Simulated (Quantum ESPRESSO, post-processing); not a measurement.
# 1T-SnI2, 1 layer: vacuum convergence, part 2 of 2

Aim: how far one choice must go before the vacuum level and the energy of 1T-SnI2, 1 layer stand still, and what it costs.

Quantum ESPRESSO 7.5; plane-wave DFT, PBE, SG15 norm-conserving pseudopotentials.

So far. Step 3 (Electrostatic potential): Inside the slab this potential holds the local part of the pseudopotentials, which can be repulsive at the nuclei; only its value in the vacuum has a meaning of its own. Step 5 (Electrostatic potential): Counted from each run's own zero (the valence top), the vacuum level differs from the first run's by -0 meV.

### Step 6. Ground state: 14 Å of vacuum

Input file c4.in:

```
&control
  prefix = 'c4'
  outdir = './out'
  pseudo_dir = './pseudo'
  calculation = 'scf'
  tprnfor = .true.
/
&system
  ibrav = 0
  nat = 3
  ntyp = 2
  ecutwfc = 60
  ecutrho = 240
  occupations = 'smearing'
  smearing = 'fd'
  degauss = 0.004
/
&electrons
  conv_thr = 1e-07
  mixing_beta = 0.4
  electron_maxstep = 120
  mixing_mode = 'local-TF'
/
ATOMIC_SPECIES
  I   126.9045  I_ONCV_PBE-1.2.upf
  Sn  118.7100  Sn_ONCV_PBE-1.2.upf
CELL_PARAMETERS angstrom
  4.59000000000000 0.00000000000000 0.00000000000000
  -2.29500000000000 3.97505660337057 0.00000000000000
  0.00000000000000 0.00000000000000 15.78885438199983
ATOMIC_POSITIONS crystal
  I   0.666666666667 0.333333333333 0.443350722645
  Sn  0.000000000000 0.000000000000 0.500000000000
  I   0.333333333333 0.666666666667 0.556649277355
K_POINTS automatic
  6 6 1 0 0 0
```

Run with:

```bash
$ OMP_NUM_THREADS=1 mpirun -n 4 pw.x -nk 2 -in c4.in > c4.out
```

The log of the run:

```text
[banner, memory and clock lines left out]
Program PWSCF v.7.5 starts
[...]
Message from routine setup:
[...]
number of electrons       =        48.00
     number of Kohn-Sham states=           29
     kinetic-energy cutoff     =      60.0000  Ry
     charge density cutoff     =     240.0000  Ry
[...]
number of k points=     7  Fermi-Dirac smearing, width (Ry)=  0.0040
[...]
Dense  grid:   122031 G-vectors     FFT dimensions: (  45,  45, 150)
[...]
negative rho (up, down):  4.177E-04 0.000E+00
     Starting wfcs are random
[...]
negative rho (up, down):  7.602E-04 0.000E+00
[...]
estimated scf accuracy    <       0.01271826 Ry
[...]
negative rho (up, down):  2.677E-03 0.000E+00
[...]
estimated scf accuracy    <       0.00664619 Ry
[...]
negative rho (up, down):  2.510E-03 0.000E+00
[...]
estimated scf accuracy    <       0.00015094 Ry
[...]
negative rho (up, down):  2.163E-03 0.000E+00
[...]
estimated scf accuracy    <       0.00006540 Ry
[...]
negative rho (up, down):  1.892E-03 0.000E+00
[...]
estimated scf accuracy    <       0.00001959 Ry
[...]
negative rho (up, down):  7.771E-04 0.000E+00
[...]
estimated scf accuracy    <       0.00001222 Ry
[...]
negative rho (up, down):  2.566E-04 0.000E+00
[...]
estimated scf accuracy    <       0.00000105 Ry
[...]
negative rho (up, down):  6.445E-05 0.000E+00
[...]
estimated scf accuracy    <       0.00000041 Ry
[...]
the Fermi energy is     1.4440 ev
!    total energy              =    -517.85253650 Ry
     estimated scf accuracy    <       0.00000003 Ry
     smearing contrib. (-TS)   =      -0.00000299 Ry
     internal energy E=F+TS    =    -517.85253351 Ry
[...]
one-electron contribution =   -1599.20095431 Ry
     hartree contribution      =     790.62309507 Ry
     xc contribution           =     -54.53937908 Ry
     ewald contribution        =     345.26470481 Ry
     convergence has been achieved in   9 iterations
[...]
Total force =     0.233906     Total SCF correction =     0.000795
[...]
```

It took 26 s on 4 MPI ranks of Intel Xeon Platinum 8375C at 2.90GHz (Ice Lake), shared host; peak memory 0.5 GiB; 1.7 min of CPU time.

Numbers from this step:

- free energy: -7045.7427 eV
- Fermi energy: 1.444 eV
- valence top, on the run's zero: 0.9879 eV
- conduction bottom, on the run's zero: 1.938 eV
- gap by band count: 0.9505 eV

The program's own clock; routines nest. Time by routine:

```csv
routine,wall time (s),calls
PWSCF,25.53,1
electrons,24.62,1
c_bands,16.65,10
cegterg,15.72,40
h_psi,13.38,251
vloc_psi,12.26,251
fftw,12.13,8712
mix_rho,5.17,10
ffts,2.33,994
sum_band,2.18,10
init_run,0.72,1
v_of_rho,0.63,10
calbec,0.62,267
h_psi:calbec,0.56,251
```

### Step 7. Potential by pp.x

Input file c4.pot.in:

```
&inputpp
  prefix = 'c4'
  outdir = './out'
  filplot = 'c4.pot.dat'
  plot_num = 11
/
```

Run with:

```bash
$ OMP_NUM_THREADS=1 mpirun -n 4 pp.x -in c4.pot.in > c4.pot.out
```

Elapsed: 1.1 s, on 4 MPI ranks; peak memory 0.13 GiB; 3.7 s of CPU time.

Counted from each run's own zero (the valence top), the vacuum level differs from the first run's by -0 meV.

### Step 8. Self-consistent run: 12 Å of vacuum

c6.in is the input of step 6 with these lines changed:

```diff
@@ -1,3 +1,3 @@
 &control
-  prefix = 'c4'
+  prefix = 'c6'
   outdir = './out'
@@ -29,7 +29,7 @@
   -2.29500000000000 3.97505660337057 0.00000000000000
-  0.00000000000000 0.00000000000000 15.78885438199983
+  0.00000000000000 0.00000000000000 13.78885438199983
 ATOMIC_POSITIONS crystal
-  I   0.666666666667 0.333333333333 0.443350722645
+  I   0.666666666667 0.333333333333 0.435134046222
   Sn  0.000000000000 0.000000000000 0.500000000000
-  I   0.333333333333 0.666666666667 0.556649277355
+  I   0.333333333333 0.666666666667 0.564865953778
 K_POINTS automatic
```

Run with:

```bash
$ OMP_NUM_THREADS=1 mpirun -n 4 pw.x -nk 2 -in c6.in > c6.out
```

The log of the run:

```text
[banner, memory and clock lines left out]
Program PWSCF v.7.5 starts
[...]
Message from routine setup:
[...]
number of electrons       =        48.00
     number of Kohn-Sham states=           29
     kinetic-energy cutoff     =      60.0000  Ry
     charge density cutoff     =     240.0000  Ry
[...]
number of k points=     7  Fermi-Dirac smearing, width (Ry)=  0.0040
[...]
Dense  grid:   106665 G-vectors     FFT dimensions: (  45,  45, 135)
[...]
negative rho (up, down):  3.914E-04 0.000E+00
     Starting wfcs are random
[...]
negative rho (up, down):  6.673E-04 0.000E+00
[...]
estimated scf accuracy    <       0.01269454 Ry
[...]
negative rho (up, down):  2.327E-03 0.000E+00
[...]
estimated scf accuracy    <       0.00687977 Ry
[...]
negative rho (up, down):  1.987E-03 0.000E+00
[...]
estimated scf accuracy    <       0.00011974 Ry
[...]
negative rho (up, down):  1.465E-03 0.000E+00
[...]
estimated scf accuracy    <       0.00005003 Ry
[...]
negative rho (up, down):  9.001E-04 0.000E+00
[...]
estimated scf accuracy    <       0.00001504 Ry
[...]
negative rho (up, down):  1.714E-04 0.000E+00
[...]
estimated scf accuracy    <       0.00000636 Ry
[...]
negative rho (up, down):  4.208E-05 0.000E+00
[...]
estimated scf accuracy    <       0.00000032 Ry
[...]
negative rho (up, down):  1.534E-06 0.000E+00
[...]
estimated scf accuracy    <       0.00000010 Ry
[...]
the Fermi energy is     2.1864 ev
!    total energy              =    -517.85254699 Ry
     estimated scf accuracy    <       0.00000001 Ry
     smearing contrib. (-TS)   =      -0.00000299 Ry
     internal energy E=F+TS    =    -517.85254400 Ry
[...]
one-electron contribution =   -1330.65219832 Ry
     hartree contribution      =     657.65727045 Ry
     xc contribution           =     -54.53938619 Ry
     ewald contribution        =     209.68177006 Ry
     convergence has been achieved in   9 iterations
[...]
Total force =     0.233634     Total SCF correction =     0.000171
[...]
```

It took 27 s on 4 MPI ranks; peak memory 0.43 GiB.

Numbers from this step:

```
free energy                          : -7045.7428 eV
Fermi energy                         : 2.186 eV
valence top, on the run's zero       : 1.730 eV
conduction bottom, on the run's zero : 2.681 eV
```

The program's own clock; routines nest. Time by routine:

```csv
routine,wall time (s),calls
PWSCF,26.08,1
electrons,25.18,1
c_bands,16.56,10
cegterg,15.34,40
h_psi,13.28,237
fftw,12.45,8766
vloc_psi,12.26,237
mix_rho,5.34,10
sum_band,2.64,10
ffts,2.56,994
init_run,0.73,1
v_of_rho,0.57,10
calbec,0.56,253
h_psi:calbec,0.5,237
```

### Step 9. Potential by pp.x

Input file c6.pot.in:

```
&inputpp
  prefix = 'c6'
  outdir = './out'
  filplot = 'c6.pot.dat'
  plot_num = 11
/
```

Run with:

```bash
$ OMP_NUM_THREADS=1 mpirun -n 4 pp.x -in c6.pot.in > c6.pot.out
```

Run time: 1.1 s. Hardware: 4 MPI ranks; peak memory 0.13 GiB; 3.6 s of CPU time.

Counted from each run's own zero (the valence top), the vacuum level differs from the first run's by -0 meV.

### Step 10. SCF with pw.x: 10 Å of vacuum

c8.in is the input of step 8 with these lines changed:

```diff
@@ -1,3 +1,3 @@
 &control
-  prefix = 'c6'
+  prefix = 'c8'
   outdir = './out'
@@ -29,7 +29,7 @@
   -2.29500000000000 3.97505660337057 0.00000000000000
-  0.00000000000000 0.00000000000000 13.78885438199983
+  0.00000000000000 0.00000000000000 11.78885438199983
 ATOMIC_POSITIONS crystal
-  I   0.666666666667 0.333333333333 0.435134046222
+  I   0.666666666667 0.333333333333 0.424129422417
   Sn  0.000000000000 0.000000000000 0.500000000000
-  I   0.333333333333 0.666666666667 0.564865953778
+  I   0.333333333333 0.666666666667 0.575870577583
 K_POINTS automatic
```

Run with:

```bash
$ OMP_NUM_THREADS=1 mpirun -n 4 pw.x -nk 2 -in c8.in > c8.out
```

The log of the run:

```text
[banner, memory and clock lines left out]
Program PWSCF v.7.5 starts
[...]
Message from routine setup:
[...]
number of electrons       =        48.00
     number of Kohn-Sham states=           29
     kinetic-energy cutoff     =      60.0000  Ry
     charge density cutoff     =     240.0000  Ry
[...]
number of k points=     7  Fermi-Dirac smearing, width (Ry)=  0.0040
[...]
Dense  grid:    91093 G-vectors     FFT dimensions: (  45,  45, 120)
[...]
negative rho (up, down):  3.524E-04 0.000E+00
     Starting wfcs are random
[...]
negative rho (up, down):  3.612E-04 0.000E+00
[...]
estimated scf accuracy    <       0.01270146 Ry
[...]
negative rho (up, down):  1.167E-03 0.000E+00
[...]
estimated scf accuracy    <       0.00687371 Ry
[...]
negative rho (up, down):  8.148E-04 0.000E+00
[...]
estimated scf accuracy    <       0.00013078 Ry
[...]
negative rho (up, down):  4.524E-04 0.000E+00
[...]
estimated scf accuracy    <       0.00003986 Ry
[...]
negative rho (up, down):  1.061E-04 0.000E+00
[...]
estimated scf accuracy    <       0.00000937 Ry
[...]
negative rho (up, down):  1.206E-08 0.000E+00
[...]
estimated scf accuracy    <       0.00000364 Ry
[...]
estimated scf accuracy    <       0.00000019 Ry
[...]
the Fermi energy is     3.1798 ev
!    total energy              =    -517.85257003 Ry
     estimated scf accuracy    <       0.00000005 Ry
     smearing contrib. (-TS)   =      -0.00000298 Ry
     internal energy E=F+TS    =    -517.85256705 Ry
[...]
one-electron contribution =   -1065.95752625 Ry
     hartree contribution      =     527.06226525 Ry
     xc contribution           =     -54.53933061 Ry
     ewald contribution        =      75.58202457 Ry
     convergence has been achieved in   8 iterations
[...]
Total force =     0.233821     Total SCF correction =     0.000708
[...]
```

It took 22 s on 4 MPI ranks; peak memory 0.39 GiB; 86 s of CPU time.

This step gave:

```
free energy                          : -7045.7432 eV
Fermi energy                         : 3.180 eV
valence top, on the run's zero       : 2.724 eV
conduction bottom, on the run's zero : 3.674 eV
gap by band count                    : 0.9507 eV
```

The program's own clock; routines nest. Time by routine:

```csv
routine,wall time (s),calls
PWSCF,20.91,1
electrons,19.79,1
c_bands,13.88,9
cegterg,13.26,36
h_psi,11.87,201
fftw,11.28,7942
vloc_psi,11.09,201
mix_rho,3.51,9
sum_band,1.92,9
ffts,1.69,856
init_run,0.97,1
fft,0.55,92
v_of_rho,0.49,9
wfcinit,0.47,1
```

### Step 11. Potential by pp.x

Input file c8.pot.in:

```
&inputpp
  prefix = 'c8'
  outdir = './out'
  filplot = 'c8.pot.dat'
  plot_num = 11
/
```

Run with:

```bash
$ OMP_NUM_THREADS=1 mpirun -n 4 pp.x -in c8.pot.in > c8.pot.out
```

Elapsed: 1.2 s, on 4 MPI ranks; peak memory 0.13 GiB; 4 s of CPU time.

This step gave:

| Quantity | Value |
| --- | --- |
| potential in the middle of the vacuum, over the valence top | 4.131 eV |

Counted from each run's own zero (the valence top), the vacuum level differs from the first run's by +1 meV.

### Step 12. Self-consistent run: 8 Å of vacuum

c10.in is the input of step 10 with these lines changed:

```diff
@@ -1,3 +1,3 @@
 &control
-  prefix = 'c8'
+  prefix = 'c10'
   outdir = './out'
@@ -29,7 +29,7 @@
   -2.29500000000000 3.97505660337057 0.00000000000000
-  0.00000000000000 0.00000000000000 11.78885438199983
+  0.00000000000000 0.00000000000000 9.78885438199983
 ATOMIC_POSITIONS crystal
-  I   0.666666666667 0.333333333333 0.424129422417
+  I   0.666666666667 0.333333333333 0.408628001184
   Sn  0.000000000000 0.000000000000 0.500000000000
-  I   0.333333333333 0.666666666667 0.575870577583
+  I   0.333333333333 0.666666666667 0.591371998816
 K_POINTS automatic
```

Run with:

```bash
$ OMP_NUM_THREADS=1 mpirun -n 4 pw.x -nk 2 -in c10.in > c10.out
```

The log of the run:

```text
[banner, memory and clock lines left out]
Program PWSCF v.7.5 starts
[...]
Message from routine setup:
[...]
number of electrons       =        48.00
     number of Kohn-Sham states=           29
     kinetic-energy cutoff     =      60.0000  Ry
     charge density cutoff     =     240.0000  Ry
[...]
number of k points=     7  Fermi-Dirac smearing, width (Ry)=  0.0040
[...]
Dense  grid:    75739 G-vectors     FFT dimensions: (  45,  45,  96)
[...]
negative rho (up, down):  3.095E-04 0.000E+00
     Starting wfcs are random
[...]
negative rho (up, down):  3.065E-05 0.000E+00
[...]
estimated scf accuracy    <       0.01267113 Ry
[...]
negative rho (up, down):  1.734E-05 0.000E+00
[...]
estimated scf accuracy    <       0.00692468 Ry
[...]
negative rho (up, down):  2.487E-08 0.000E+00
[...]
estimated scf accuracy    <       0.00015543 Ry
[...]
estimated scf accuracy    <       0.00003521 Ry
[...]
estimated scf accuracy    <       0.00000663 Ry
[...]
estimated scf accuracy    <       0.00000239 Ry
[...]
estimated scf accuracy    <       0.00000019 Ry
[...]
the Fermi energy is     4.5751 ev
!    total energy              =    -517.85270502 Ry
     estimated scf accuracy    <       0.00000004 Ry
     smearing contrib. (-TS)   =      -0.00000292 Ry
     internal energy E=F+TS    =    -517.85270210 Ry
[...]
one-electron contribution =    -807.46816822 Ry
     hartree contribution      =     400.28026278 Ry
     xc contribution           =     -54.53876252 Ry
     ewald contribution        =     -56.12603414 Ry
     convergence has been achieved in   8 iterations
[...]
Total force =     0.234155     Total SCF correction =     0.000372
[...]
```

Run time: 14 s. Hardware: 4 MPI ranks; peak memory 0.35 GiB.

Read from the output:

```
free energy                          : -7045.7450 eV
Fermi energy                         : 4.575 eV
valence top, on the run's zero       : 4.118 eV
conduction bottom, on the run's zero : 5.071 eV
gap by band count                    : 0.9534 eV
```

The program's own clock; routines nest. Time by routine:

```csv
routine,wall time (s),calls
PWSCF,13.73,1
electrons,12.97,1
c_bands,9.44,9
cegterg,8.65,36
h_psi,7.51,181
fftw,6.94,7956
vloc_psi,6.93,181
mix_rho,1.99,9
sum_band,1.15,9
ffts,0.88,660
init_run,0.64,1
fft,0.37,92
v_of_rho,0.36,9
calbec,0.34,197
```

### Step 13. Potential by pp.x

Input file c10.pot.in:

```
&inputpp
  prefix = 'c10'
  outdir = './out'
  filplot = 'c10.pot.dat'
  plot_num = 11
/
```

Run with:

```bash
$ OMP_NUM_THREADS=1 mpirun -n 4 pp.x -in c10.pot.in > c10.pot.out
```

Elapsed: 1 s, on 4 MPI ranks; peak memory 0.13 GiB.

Read from the output:

- potential in the middle of the vacuum, over the valence top: 4.142 eV

Counted from each run's own zero (the valence top), the vacuum level differs from the first run's by +12 meV.

### Step 14. The series side by side

All levels:

```csv
level,vacuum level over the valence top (eV),its change from the first (meV),energy from the first (meV an atom),SCF iterations,wall time (s),peak memory (GiB),CPU time (s)
24 Å of vacuum,4.13,0,0,10,56.11,0.65,223.5
18 Å of vacuum,4.13,-0.4305,0.09338,10,47.25,0.55,188
14 Å of vacuum,4.13,-0.2251,0.1249,9,26.27,0.5,104.1
12 Å of vacuum,4.13,-0.4758,0.07733,9,26.76,0.43,106.2
10 Å of vacuum,4.131,0.8511,-0.02719,8,21.6,0.39,85.56
8 Å of vacuum,4.142,12.22,-0.6395,8,14.39,0.35,56.8
```

### Step 15. Outcome

| Property | Result |
| --- | --- |
| vacuum level over the valence top, 24 Å of vacuum | 4.130 eV |
| cheapest step of the main series that, with all steps before it, keeps the vacuum level within 20 meV of the first | 8 Å of vacuum: +12 meV, 57 s of CPU time against 3.7 min |
| setting with the largest shift of the level | 8 Å of vacuum: +12 meV |

**Reading.** The cheapest step of the main series that, with all steps before it, keeps the vacuum level within 20 meV of the first is 8 Å of vacuum: +12 meV, 57 s of CPU time against 3.7 min. Over the series the energy moves by up to 0.640 meV an atom and the vacuum level by up to 12 meV. The level is read in the middle of the vacuum, where a short gap still holds the tails of both faces. The times come from a shared host and are rough. Peak memory is sampled during the run and can miss the peak. The geometry is as built, not relaxed.

[Logs are printed without paths, hosts, clocks, repeated set-up lines and the standing remarks that a program may print on its own settings, such as how far it seeks lower states.]

[Hosts, paths, dates, database ids (printed as entryN), source tags and the programs' standing remarks are cut or masked in the printed files.]

[Maps of the electrostatic potential energy from the unnamed code leave out the sawtooth potential of an applied field or a dipole correction, so their vacuum need not be flat; planar profiles and work functions include it.]
